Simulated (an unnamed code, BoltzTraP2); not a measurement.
# Band extrema and thermoelectric coefficients of Ca2TeSe (invented, CuAu-ordered zincblende type), part 2 of 3

How do electrons and holes move in Ca2TeSe (invented, CuAu-ordered zincblende type)? Find the band edges, their curvature and the transport coefficients against doping.

unnamed code; DFT PBEsol, scalar-relativistic, plane waves, PAW.

So far, gap on the ground-state mesh (eV): step 2 (a first look on a coarse mesh) 2.69; step 3 (relaxing cell and atoms) 2.37.

## Step 4: Relaxation

Gaps and masses hang on the geometry, which is therefore relaxed at this level first.

Input file input.yaml:

```yaml
crystal:
  lattice:
    - [4.780721779, 0.0, 0.0]
    - [0.0, 4.780721779, 0.0]
    - [0.0, 0.0, 6.7199060298]
  atoms:
    - { symbol: Se, position: [0.0, 0.0, 0.0] }
    - { symbol: Te, position: [0.5, 0.5, 0.5] }
    - { symbol: Ca, position: [0.0, 0.5, 0.227320393] }
    - { symbol: Ca, position: [0.5, 0.0, 0.772679607] }
kpoints:
  mp_grid: { grid: [6, 6, 4] }
hamiltonian:
  xc: pbesol
scf:
  occupations: { method: gaussian, width: 0.02 }
output:
  forces: true
  stress: true
  eigenvalues: true
  write_density: true
  write_potential: true
  elf: true
  volumetric_format: npy
relax:
  adjacent_minimum: "off"
  f_tol: 0.005
  max_steps: 80
  cell: { stress_tol: 0.05 }
```

Launch:

```
> dft run input.yaml --threads 2 --pin off --max-ram 5120MiB --backend cpu --events-out ev --progress --plain --runs-dir out
```

Numbers of over 12 decimals in the logs are rounded to 6 here.

What it wrote:

```text
[...]
Crystal: 4 atoms, lattice volume = 153.585 Å³
Basis set: ecut = 420 eV, 2983 PW (Γ), exchange–correlation on 64×64×90 points (8 copies of the dense FFT grid, shifted against one another)
Bands: 32, of which v1, the nominal top of the filled ones, is band 26 counted from 1 (25 counted from 0)
Symmetry: 8 space group operations
[...]
k-points: 30 of 144 (time reversal used)
[...]
SCF iter   1: F=—  HF=-15919.296015 eV  |F-HF|=—  |Δ(HF+E_count)|=         —  Δρ=2.40e-3  dr2=1.39e-2  ethr=1.77e-3  ⟨swp⟩=9.3  Hψ=5382  notcnv=0
[...]
SCF iter   7: F=-15919.293271 eV  HF=-15919.293271 eV  |F-HF|=9.15e-8  |Δ(HF+E_count)|=   1.54e-6  Δρ=4.44e-6  dr2=6.56e-8  ethr=1.92e-10  ⟨swp⟩=15.7  Hψ=8315  notcnv=0
SCF 1 converged in 7 iterations: F = -15919.293271 eV  dr2 = 6.56e-8
  Residual-converged pass: ⟨swp⟩=1.0  Hψ=1080  notcnv=0  max |occ|·‖R‖ = 7.0e-9 eV (tolerance 1.0e-8 eV)  dr2=6.56e-8  dr2_onsite=1.29e-8  max |Δocc| = 0.0e0
[...]
relax step   1: F+E_penalty+E_count = -15919.29327080 eV  Δ(F+E_penalty+E_count) = +0.000e0 eV  max|allowed force component| = 1.139e-2 eV/Å  Δτ_max = 0.0000 Å  P = -0.002 GPa  Ω = 153.585 Å³  (7 SCF iters, dr2 threshold 1.00e-7 eV, accepted)
Crystal: 4 atoms, lattice volume = 153.574 Å³
[...]
SCF iter   6: F=-15919.293293 eV  HF=-15919.293293 eV  |F-HF|=3.49e-10  |Δ(HF+E_count)|=   3.47e-8  Δρ=6.50e-7  dr2=1.60e-9  ethr=1.56e-11  ⟨swp⟩=6.1  Hψ=5546  notcnv=0
SCF 2 converged in 6 iterations: F = -15919.293293 eV  dr2 = 1.60e-9
relax step   2: F+E_penalty+E_count = -15919.29329272 eV  Δ(F+E_penalty+E_count) = -2.192e-5 eV  max|allowed force component| = 1.000e-2 eV/Å  Δτ_max = 0.0035 Å  P = -0.004 GPa  Ω = 153.574 Å³  energy of the carried Pulay correction = +5.440e-7 eV  (6 SCF iters, dr2 threshold 8.10e-9 eV, accepted)
Crystal: 4 atoms, lattice volume = 153.566 Å³
[...]
SCF iter   5: F=-15919.293320 eV  HF=-15919.293320 eV  |F-HF|=1.66e-9  |Δ(HF+E_count)|=  1.46e-10  Δρ=9.53e-7  dr2=3.73e-9  ethr=1.20e-11  ⟨swp⟩=8.0  Hψ=5341  notcnv=0
SCF 3 converged in 5 iterations: F = -15919.293320 eV  dr2 = 3.73e-9
relax step   3: F+E_penalty+E_count = -15919.29332022 eV  Δ(F+E_penalty+E_count) = -2.750e-5 eV  max|allowed force component| = 2.249e-3 eV/Å  Δτ_max = 0.0010 Å  P = -0.001 GPa  Ω = 153.566 Å³  energy of the carried Pulay correction = +9.461e-7 eV  (5 SCF iters, dr2 threshold 6.25e-9 eV, accepted)
[...]
SCF iter   1: F=—  HF=-15919.293400 eV  |F-HF|=—  |Δ(HF+E_count)|=         —  Δρ=1.43e-6  dr2=4.99e-9  ethr=1.50e-7  ⟨swp⟩=3.4  Hψ=7872  notcnv=0
eigensolver tolerance schedule: the retry pair's looser diagonalisation over-reported the residual by 15645.30 of it (diagonalisation noise at 3.14 of the residual, at the tolerance the schedule requests for it); recorded, not acted on — ethr = c·dr2/N_el stays at c = 1.0e-1
[...]
SCF iter   2: F=—  HF=-15919.293320 eV  |F-HF|=—  |Δ(HF+E_count)|=   8.05e-5  Δρ=8.02e-7  dr2=2.18e-9  ethr=9.60e-12  ⟨swp⟩=4.0  Hψ=2558  notcnv=0
[...]
SCF iter   5: F=-15919.293320 eV  HF=-15919.293320 eV  |F-HF|=1.46e-11  |Δ(HF+E_count)|=  5.46e-12  Δρ=1.79e-7  dr2=3.97e-11  ethr=1.00e-12  ⟨swp⟩=6.8  Hψ=4432  notcnv=0
SCF 4 converged in 5 iterations: F = -15919.293320 eV  dr2 = 3.97e-11
relax step   4: F+E_penalty+E_count = -15919.29331986 eV  Δ(F+E_penalty+E_count) = +3.539e-7 eV  max|allowed force component| = 2.271e-3 eV/Å  Δτ_max = 0.0000 Å  P = -0.001 GPa  Ω = 153.566 Å³  stress off target by 2.16e-2 GPa  SCF on the basis re-selected at this cell (its energy is not comparable with the rows above)  (5 SCF iters)
[...]
SCF converged after 5 iterations
Free energy (F): -15919.293320 eV
[...]
Internal energy: -15919.293320 eV  (E = F + TS)
E sigma→0 (E₀):  -15919.293320 eV
Fermi energy:    4.797887 eV
[...]
--- Forces (eV/Å), atoms counted from 1 ---
  atom   1  Se     0.00000000     0.00000000     0.00000000
  atom   2  Te    -0.00000000     0.00000000     0.00000000
  atom   3  Ca    -0.00000000     0.00000000     0.00227110
  atom   4  Ca    -0.00000000     0.00000000    -0.00227110
  max |Σ_I F_I| component: 3.47e-16 eV/Å
--- Stress (GPa, compression-positive) ---
        0.008968       0.000000       0.000000
        0.000000       0.008968       0.000000
        0.000000       0.000000      -0.021589
  P = ⅓ Tr σ = -0.0012 GPa (-0.012 kbar)
--- Band table (eV; the first three rows and the last of 30) ---
  k-point 0: bands = [... 22 lower, 2.7838, 3.1559, 3.5034, 3.5034, 5.9806, 6.7247, 7.7246, 8.1833, ... 2 higher]
  k-point 1: bands = [... 22 lower, 2.7812, 2.8146, 3.4961, 3.4961, 6.4696, 7.0793, 8.0240, 8.0805, ... 2 higher]
  k-point 2: bands = [... 22 lower, 2.7785, 2.7785, 3.4888, 3.4888, 7.0736, 7.2775, 8.3020, 8.3843, ... 2 higher]
  k-point 29: bands = [... 22 lower, 2.6510, 2.6510, 2.9884, 3.1235, 6.5389, 6.8558, 7.8091, 7.8091, ... 2 higher]
--- Relaxed structure (3 steps of the walk, 3 accepted, 1 SCFs on fresh bases) ---
[...]
cell:  # Å, volume = 153.5656 Å³
    - [4.782863, 0.0, 0]
    - [0.0, 4.782863, 0.0]
    - [0, 0.0, 6.713023]
  atoms:
    - { symbol: Se, position: [0, 0.0, 0] }
    - { symbol: Te, position: [0.500000, 0.500000, 0.500000] }
    - { symbol: Ca, position: [0, 0.500000, 0.226949] }
    - { symbol: Ca, position: [0.500000, 0.0, 0.773051] }
```

It took 28 s on 2 threads of Arm Neoverse V2, shared host; peak memory 0.45 GiB.

The steps of the relaxation:

```tsv
step	energy less that of the first step (eV)	largest force component (eV/Å)	pressure (GPa)	volume (Å³)
1	0.0000	0.0114	0.00	153.59
2	0.0000	0.0100	0.00	153.57
3	0.0000	0.0022	0.00	153.57
4*	0.0000	0.0023	0.00	153.57
```

Relaxation steps marked * repeat the geometry before them on a plane-wave basis chosen anew for their cell, so energy and pressure can jump there.

Forces are held to the 8 operations that the run works with; a distortion that breaks them can't arise in this run.

```tsv
conventional cell, symmetrised	before	after	change
a (Å)	4.781	4.783	+0.0 %
b (Å)	4.781	4.783	+0.0 %
c (Å)	6.720	6.713	-0.1 %
volume (Å³/atom)	38.40	38.39	-0.0 %
```

Numbers from this step:

| Property | Result |
| --- | --- |
| free energy | -15919.2933 eV |
| pressure | -0.001218 GPa |
| energy per atom | -3979.8233 eV |
| volume per atom | 38.39 Å³ |
| gap on the ground-state mesh | 2.365 eV |
| direct gap on the ground-state mesh | 2.477 eV |

ELF in the ac plane at fractional y = 0.000, with atoms of Se and Ca within 0.2 Å of it. It is the smooth field of the valence electrons, not physical close to the nuclei.

Ten even steps from '_' (0.01) to '@' (0.85), each cell a mean:
```
--**@@@@++..______::##@@%%++
%%@@@@##::::++**==..==@@@@%%
@@@@%%==::##@@@@@@++..**@@@@
@@%%**..==@@@@@@@@%%::--##%%
##++::__++@@@@@@@@@@::__==**
--::____--%%@@@@@@##..__..::
__________--****++::________
______________..____________
____________________________
____________________________
____________________________
____________________________
....______________________..
++==::..______________..--++
%%##**--..__________::++##%%
@@@@%%**==..______::++##%%@@
@@@@@@%%**::____..==##%%@@@@
++##@@%%##==____..++%%@@%%**
..++%%@@##--____..++%%@@##--
```
Columns run along a (4.8 Å), rows up along c (6.7 Å). Atoms in or near the plane, at fractional coordinates: Se at (0.00, 0.00), Ca at (0.50, 0.77).

Valence density in the ac plane at fractional y = 0.000, with atoms of Se and Ca within 0.2 Å of it. It is the smooth field of the valence electrons, not physical close to the nuclei.

Values in e/Å³, 19 rows by 14 columns, each cell a mean:
```
20  7  1  0  0  0  0  0  0  0  0  1  3 12
 3  2  1  0  0  0  1  1  0  0  0  0  1  2
 1  1  0  0  0  1  3  3  2  1  0  0  0  1
 0  0  0  0  1  2  5  6  4  1  0  0  0  0
 0  0  0  0  1  2  5  6  4  1  0  0  0  0
 0  0  0  0  0  1  3  3  2  1  0  0  0  0
 0  0  0  0  0  0  1  1  1  0  0  0  0  0
 0  0  0  0  0  0  0  0  0  0  0  0  0  0
 0  0  0  0  0  0  0  0  0  0  0  0  0  0
 0  0  0  0  0  0  0  0  0  0  0  0  0  0
 0  0  0  0  0  0  0  0  0  0  0  0  0  0
 0  0  0  0  0  0  0  0  0  0  0  0  0  0
 0  0  0  0  0  0  0  0  0  0  0  0  0  0
 0  0  0  0  0  0  0  0  0  0  0  0  0  0
 0  0  0  0  0  0  0  0  0  0  0  0  0  0
 0  0  0  0  0  0  0  0  0  0  0  0  0  0
 1  1  0  0  0  0  0  0  0  0  0  0  1  1
10  4  1  0  0  0  0  0  0  0  0  0  2  6
34 11  2  0  0  0  0  0  0  0  0  1  4 20
```
Columns run along a (4.8 Å), rows up along c (6.7 Å). Atoms in or near the plane, at fractional coordinates: Se at (0.00, 0.00), Ca at (0.50, 0.77).

Electrostatic potential energy in the ac plane at fractional y = 0.000, with atoms of Se and Ca within 0.2 Å of it. With pseudopotentials it is smooth inside the atoms' cores, unlike the true potential.

Ten even steps from '_' (-40 eV) to '@' (9 eV), each cell a mean:
```
##**++%%@@%%%%%%%%%%%%##++##
++++**%%%%##**++**%%%%%%**++
####%%%%##==..__::**%%%%%%##
@@@@@@%%**::______--##@@@@@@
@@@@@@%%**..______--##@@@@@@
@@@@@@%%##==..__::++%%@@@@@@
@@@@@@@@%%##++++**##%%@@@@@@
@@@@@@@@@@%%%%%%%%%%@@@@@@@@
@@@@@@@@@@@@@@@@@@@@@@@@@@@@
@@@@@@@@@@@@@@@@@@@@@@@@@@@@
@@@@@@@@@@@@@@@@@@@@@@@@@@@@
@@@@@@@@@@@@@@@@@@@@@@@@@@@@
@@@@@@@@@@@@@@@@@@@@@@@@@@@@
@@@@@@@@@@@@@@@@@@@@@@@@@@@@
@@@@@@@@@@@@@@@@@@@@@@@@@@@@
%%%%@@@@@@@@@@@@@@@@@@@@@@%%
++**%%@@@@@@@@@@@@@@@@@@##++
**++**%%@@@@@@@@@@@@@@##++**
%%**++%%@@@@@@@@@@@@@@**++##
```
Columns run along a (4.8 Å; values clipped at the 3rd and 97th percentile), rows up along c (6.7 Å). Atoms in or near the plane, at fractional coordinates: Se at (0.00, 0.00), Ca at (0.50, 0.77).

## Step 5: Tighter thresholds

The runs that follow take small differences, which need a base closer to rest than an ordinary relaxation gives.

Input file input.yaml:

```yaml
crystal:
  lattice:
    - [4.7828628339, 0.0, 0.0]
    - [0.0, 4.7828628339, 0.0]
    - [0.0, 0.0, 6.7130225915]
  atoms:
    - { symbol: Se, position: [0.0, 0.0, 0.0] }
    - { symbol: Te, position: [0.5, 0.5, 0.5] }
    - { symbol: Ca, position: [0.0, 0.5, 0.2269487174] }
    - { symbol: Ca, position: [0.5, 0.0, 0.7730512826] }
kpoints:
  mp_grid: { grid: [6, 6, 4] }
hamiltonian:
  xc: pbesol
scf:
  occupations: { method: fixed }
output:
  forces: true
  stress: true
  eigenvalues: true
relax:
  adjacent_minimum: "off"
  f_tol: 0.001
  max_steps: 60
  cell: { stress_tol: 0.01 }
```

What it wrote:

```text
[...]
Crystal: 4 atoms, lattice volume = 153.566 Å³
Basis set: ecut = 420 eV, 2983 PW (Γ), exchange–correlation on 64×64×90 points (8 copies of the dense FFT grid, shifted against one another)
Bands: 32, of which v1, the nominal top of the filled ones, is band 26 counted from 1 (25 counted from 0)
Symmetry: 8 space group operations
[...]
k-points: 30 of 144 (time reversal used)
[...]
--- Relaxed structure (6 steps of the walk, 6 accepted, 1 SCFs on fresh bases) ---
[...]
cell:  # Å, volume = 153.4745 Å³
    - [4.810627, 0.0, 0]
    - [0.0, 4.810627, 0.0]
    - [0, 0.0, 6.631824]
  atoms:
    - { symbol: Se, position: [0, 0.0, 0] }
    - { symbol: Te, position: [0.5, 0.5, 0.5] }
    - { symbol: Ca, position: [0, 0.5, 0.226343] }
    - { symbol: Ca, position: [0.5, 0.0, 0.773657] }
[key lines of the parts left out:]
SCF converged after 8 iterations
Free energy (F): -15919.293474 eV
Fermi energy:    3.585519 eV
P = ⅓ Tr σ = -0.0000 GPa (-0.000 kbar)
```

The job ended after 47 s (2 threads; peak memory 0.46 GiB; 93 s of CPU time).

Relaxation path:

```tsv
step	energy less that of the first step (eV)	largest force component (eV/Å)	pressure (GPa)	volume (Å³)
1	0.0000	0.0023	0.00	153.57
2	0.0000	0.0027	0.00	153.56
3	-0.0001	0.0069	0.00	153.54
4	-0.0001	0.0073	0.00	153.50
5	-0.0001	0.0030	0.00	153.48
6	-0.0002	0.0004	0.00	153.47
7*	-0.0002	0.0004	0.00	153.47
```

Relaxation steps marked * repeat the geometry before them on a plane-wave basis chosen anew for their cell, so energy and pressure can jump there.

The run keeps the 8 symmetry operations that it works with, so distortions that break them were not tested.

```tsv
conventional cell, symmetrised	before	after	change
a (Å)	4.783	4.811	+0.6 %
b (Å)	4.783	4.811	+0.6 %
c (Å)	6.713	6.632	-1.2 %
volume (Å³/atom)	38.39	38.37	-0.1 %
```

The relaxed structure:

```cif
data_structure
_symmetry_space_group_name_H-M 'P 1'
_symmetry_Int_Tables_number 1
_cell_length_a 4.8106
_cell_length_b 4.8106
_cell_length_c 6.6318
_cell_angle_alpha 90.000
_cell_angle_beta 90.000
_cell_angle_gamma 90.000
_cell_volume 153.47
loop_
_atom_site_label
_atom_site_type_symbol
_atom_site_fract_x
_atom_site_fract_y
_atom_site_fract_z
_atom_site_occupancy
Se1 Se 0.00000 0.00000 0.00000 1
Te2 Te 0.50000 0.50000 0.50000 1
Ca3 Ca 0.00000 0.50000 0.22634 1
Ca4 Ca 0.50000 0.00000 0.77366 1
```

Numbers from this step:

| Property | Result |
| --- | --- |
| free energy | -15919.2935 eV |
| pressure | -2.65e-5 GPa |
| energy per atom | -3979.8234 eV |
| volume per atom | 38.37 Å³ |
| gap on the ground-state mesh | 2.410 eV |
| direct gap on the ground-state mesh | 2.515 eV |

The cell shrank by 0.1 % in volume.

## Step 6: Bands over the whole zone

Transport needs the bands over the whole zone. They are solved at fixed density on 12×12×10 points, with empty bands.

Input file input.yaml:

```yaml
crystal:
  lattice:
    - [4.8106265429, 0.0, 0.0]
    - [0.0, 4.8106265429, 0.0]
    - [0.0, 0.0, 6.6318243935]
  atoms:
    - { symbol: Se, position: [0.0, 0.0, 0.0] }
    - { symbol: Te, position: [0.5, 0.5, 0.5] }
    - { symbol: Ca, position: [0.0, 0.5, 0.2263429751] }
    - { symbol: Ca, position: [0.5, 0.0, 0.7736570249] }
kpoints:
  mp_grid: { grid: [6, 6, 4] }
  band_path:
    path:
      - [[0.0, 0.0, 0.0], [0.0, 0.5, 0.0], [0.5, 0.5, 0.0], [0.0, 0.0, 0.0], [0.0, 0.0, 0.5], [0.0, 0.5, 0.5], [0.5, 0.5, 0.5], [0.0, 0.0, 0.5]]
      - [[0.0, 0.5, 0.0], [0.0, 0.5, 0.5]]
      - [[0.5, 0.5, 0.0], [0.5, 0.5, 0.5]]
    npoints: 8
hamiltonian:
  xc: pbesol
scf:
  occupations: { method: gaussian, width: 0.01 }
  n_extra_bands: 10
output:
  eigenvalues: true
  boltztrap: { nscf_kmesh: [12, 12, 10] }
checkpoint:
  read: start.run
  write: ck
  compress: false
  write_wavefunctions: false
  write_every: 100000
```

What it wrote:

```text
Warning: checkpoint.read: basis.xc_grid differs: saved 2, current 1 (points along each axis for each point of the dense box; where the key is left out runs that use forces, runs that use the stress, dielectric runs by a finite field, finite-displacement phonons, runs of phonons.displacement_patterns under a GGA or a meta-GGA, phonons by method: dfpt, dielectric runs by the response, runs on support functions, runs on [...]
[...]
Crystal: 4 atoms, lattice volume = 153.475 Å³
Basis set: ecut = 420 eV, 2963 PW (Γ)
Bands: 36, of which v1, the nominal top of the filled ones, is band 26 counted from 1 (25 counted from 0)
Symmetry: 8 space group operations
[...]
k-points: 30 of 144 (time reversal used)
[...]
SCF iter   3: F=-15919.293486 eV  HF=-15919.293486 eV  |F-HF|=5.09e-11  |Δ(HF+E_count)|=  1.09e-11  Δρ=2.80e-7  dr2=1.25e-10  ethr=1.00e-12  ⟨swp⟩=1.0  Hψ=2301  notcnv=0
SCF 1 converged in 3 iterations: F = -15919.293486 eV  dr2 = 1.25e-10
[...]
NSCF: frozen V_eff on 75 k-points
[...]
SCF converged after 3 iterations
Free energy (F): -15919.293486 eV
[...]
Internal energy: -15919.293486 eV  (E = F + TS)
E sigma→0 (E₀):  -15919.293486 eV
Fermi energy:    4.790580 eV
[...]
--- Band table (eV; the first three rows and the last of 30) ---
  k-point 0: bands = [... 22 lower, 2.7781, 3.1766, 3.4807, 3.4807, 5.9956, 6.7323, 7.7283, 8.1428, ... 6 higher]
  k-point 1: bands = [... 22 lower, 2.7756, 2.8278, 3.4722, 3.4722, 6.5022, 7.0903, 8.0687, 8.1203, ... 6 higher]
  k-point 2: bands = [... 22 lower, 2.7730, 2.7730, 3.4638, 3.4638, 7.1073, 7.3297, 8.3526, 8.3550, ... 6 higher]
  k-point 29: bands = [... 22 lower, 2.6535, 2.6535, 3.0076, 3.1245, 6.5661, 6.8890, 7.7983, 7.7983, ... 6 higher]
```

Elapsed: 52 s, on 2 threads; peak memory 0.68 GiB.

The electronic bands at the labelled points (eV, zero at the Fermi level of the run; v1 is the highest filled band, c1 the lowest empty one):

```tsv
point	v4	v3	v2	v1	c1	c2	c3	c4
Γ	-2.01	-1.61	-1.31	-1.31	1.21	1.94	2.94	3.35
halfway	-1.99	-1.93	-1.65	-1.26	1.73	2.77	3.05	3.11
X	-2.10	-1.97	-1.91	-1.21	2.50	2.90	3.00	3.29
halfway	-1.92	-1.76	-1.74	-1.47	1.79	2.21	3.09	3.21
M	-1.70	-1.61	-1.61	-1.55	1.45	1.76	2.96	2.96
halfway	-2.34	-1.66	-1.62	-1.56	1.73	2.45	3.11	3.49
Γ	-2.01	-1.61	-1.31	-1.31	1.21	1.94	2.94	3.35
halfway	-2.02	-1.96	-1.32	-1.32	1.71	2.30	3.28	3.33
Z	-2.02	-2.02	-1.33	-1.33	2.32	2.54	3.56	3.56
halfway	-2.00	-1.76	-1.55	-1.28	2.74	2.85	3.30	3.46
R	-1.98	-1.55	-1.54	-1.23	2.94	3.03	3.32	3.38
halfway	-2.30	-1.73	-1.59	-1.57	2.27	2.64	3.11	3.13
A	-2.14	-2.14	-1.78	-1.67	1.78	2.10	3.01	3.01
halfway	-2.29	-1.78	-1.62	-1.44	2.63	3.05	3.06	3.12
Z	-2.02	-2.02	-1.33	-1.33	2.32	2.54	3.56	3.56
jump to X	-2.10	-1.97	-1.91	-1.21	2.50	2.90	3.00	3.29
halfway	-1.98	-1.77	-1.70	-1.22	2.72	3.03	3.10	3.30
R	-1.98	-1.55	-1.54	-1.23	2.94	3.03	3.32	3.38
jump to M	-1.70	-1.61	-1.61	-1.55	1.45	1.76	2.96	2.96
halfway	-1.83	-1.83	-1.74	-1.61	1.61	1.93	2.98	2.98
A	-2.14	-2.14	-1.78	-1.67	1.78	2.10	3.01	3.01
```

The path shows an indirect gap of 2.41 eV (valence top at X, conduction bottom at Γ). The least direct gap is 2.52 eV.

[end of part 2 of 3]

[Launcher and loader lines and one remark on files are left out of these logs.]

[Logs are printed without paths, hosts, clocks, repeated set-up lines and the standing remarks that a program may print on its own settings, such as how far it seeks lower states.]

[Hosts, paths, dates, database ids (printed as entryN), source tags and the programs' standing remarks are cut or masked in the printed files.]
